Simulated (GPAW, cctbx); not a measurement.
# What do these deviations say about the bonding?

Mg2NiIrS6, I4/m (no. 87), a = 5.7349 Å, b = 5.7349 Å, c = 11.0542 Å, α = 90.00°, β = 90.00°, γ = 90.00°.

```
atom  mult.       x       y       z
 Ir1      2     1/2     1/2       0
 Ni1      2       0       0       0
  S1      8  0.3562  0.8777       0
  S2      4       0       0  0.2784
 Mg1      4       0     1/2     1/4
```

The start was made by putting kin elements into a known structure type; the compound need not exist, or be stable, in this form.

Absolute values of the static structure factors of the conventional cell from DFT (PBE, GPAW) against free spherical atoms, in electrons:

```csv
hkl,d (Å),free atoms,crystal
002,5.527,218.10,218.62
011,5.091,98.64,98.55
110,4.055,158.09,159.99
112,3.270,131.90,131.18
013,3.100,59.40,58.78
020,2.867,254.74,255.18
004,2.764,343.35,343.75
022,2.545,89.07,89.73
121,2.498,37.43,36.49
211,2.498,167.43,168.23
```

**Question.** Which way does charge move, and which reflections show it best?

Project each element's phase sum on the total phase. |F| rises if density moves to atoms that scatter in phase and falls if it moves to atoms that scatter against it; the rule is for low angles, since changes of shape take over beyond. Where all elements are in phase the terms compete, and the compactness of the donor's and the acceptor's density matters too.

| hkl | Ir in phase | Ni in phase | S in phase | Mg in phase | change (e) | (%) |
| --- | --- | --- | --- | --- | --- | --- |
| 002 | +2.0 | +2.0 | +4.3 | -4.0 | +0.53 | +0.2 |
| 011 | +2.0 | -2.0 | +0.3 | 0.0 | -0.09 | -0.1 |
| 110 | +2.0 | +2.0 | +0.4 | -4.0 | +1.90 | +1.2 |
| 112 | +2.0 | +2.0 | -7.3 | +4.0 | -0.72 | -0.5 |
| 013 | +2.0 | -2.0 | -2.4 | 0.0 | -0.62 | -1.0 |
| 020 | +2.0 | +2.0 | +3.2 | +4.0 | +0.44 | +0.2 |
| 004 | +2.0 | +2.0 | +11.0 | +4.0 | +0.40 | +0.1 |
| 022 | +2.0 | +2.0 | -4.5 | -4.0 | +0.66 | +0.7 |

Low-angle reflections that set elements apart and change by more than 0.05 e: 002, 011, 110, 112, 013, 020 and 022. The signs fit a gain of density on Ni and S and a loss on Mg, apart from 020. The best witness is 110, +1.2 %, where S enters with +0.4. The real-space density agrees: Voronoi charges Ir -0.01, Ni -0.12, S -0.13, Mg +0.45 e. The shortest bond, Ni–S, has Δρ = +0.09 e/Å³ at its midpoint, a covalent bond charge. Limits: no Hubbard U on Ni.

What the underlying runs cost (Mg2NiIrS6), on shared hosts:

| program | run | level | atoms | k-mesh | cutoff | hardware | wall time |
| --- | --- | --- | --- | --- | --- | --- | --- |
| GPAW | relaxation | PBE, spin-polarised | 10 | 3×3×3 | 570 eV | 4 MPI ranks of Arm Neoverse V2 | 22 min |
| GPAW | SCF and density | PBE, spin-polarised | 10 | 4×4×4 | 450 eV | 4 MPI ranks of Arm Neoverse V2 | 74 s |
| cctbx | structure factors | – | – | – | – | 1 thread of Arm Neoverse V2 | 0.27 s |

Each time is that of one step. Some steps read the files of earlier runs, which need not all be listed here.

[Outputs are excerpts: Python notices, other lines and further rows are left out; steps that failed or that the build refused (PBEsol, TPSS) are not shown.]

[Logs are printed without paths, hosts, clocks, repeated set-up lines and the standing remarks that a program may print on its own settings, such as how far it seeks lower states.]
